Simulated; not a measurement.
Records of electronic-structure calculations.

```cif
data_site2
_symmetry_space_group_name_H-M 'P4_2/mnm'
_symmetry_Int_Tables_number 136
_cell_length_a 6.4836
_cell_length_b 6.4836
_cell_length_c 4.0219
_cell_angle_alpha 90.000
_cell_angle_beta 90.000
_cell_angle_gamma 90.000
_cell_volume 169.07
loop_
_atom_site_label
_atom_site_type_symbol
_atom_site_symmetry_multiplicity
_atom_site_Wyckoff_symbol
_atom_site_fract_x
_atom_site_fract_y
_atom_site_fract_z
_atom_site_occupancy
Si1 Si 2 a 0.00000 0.00000 0.00000 1
Te1 Te 4 f 0.30201 0.30201 0.00000 1
_calc_subject 'SiTe2 (model cell, started as rutile): relaxing the cell for a phonon run'
_calc_method 'DFT r2SCAN, scalar-relativistic, plane waves, PAW'
_calc_program 'unnamed code'
_calc_settings_of_one_run 'cutoff 500 eV, 6×6×12 k-mesh, Methfessel-Paxton occupations, smearing width 0.2 eV'
_calc_cost '4 runs, 2.7 min in all on 8 threads of Arm Neoverse N1, shared host (the runs of this entry)'
_calc_notes 'The structure was built from a prototype and need not be the compound’s stable phase. Spin-orbit coupling is left out, which can matter for the heavy elements here. The starting cell was built on a prototype and not taken from a measurement, so the phase need not exist.'
_calc_space_group_after_relaxation_within_0p01_a 'P4_2/mnm'
_calc_lattice_constant_a '6.484 Å'
_calc_lattice_constant_b '6.484 Å'
_calc_lattice_constant_c '4.022 Å'
_calc_volume_per_atom '28.2 Å³'
```

[Logs are printed without paths, hosts, clocks, repeated set-up lines and the standing remarks that a program may print on its own settings, such as how far it seeks lower states.]

[Hosts, paths, dates, database ids (printed as entryN), source tags and the programs' standing remarks are cut or masked in the printed files.]
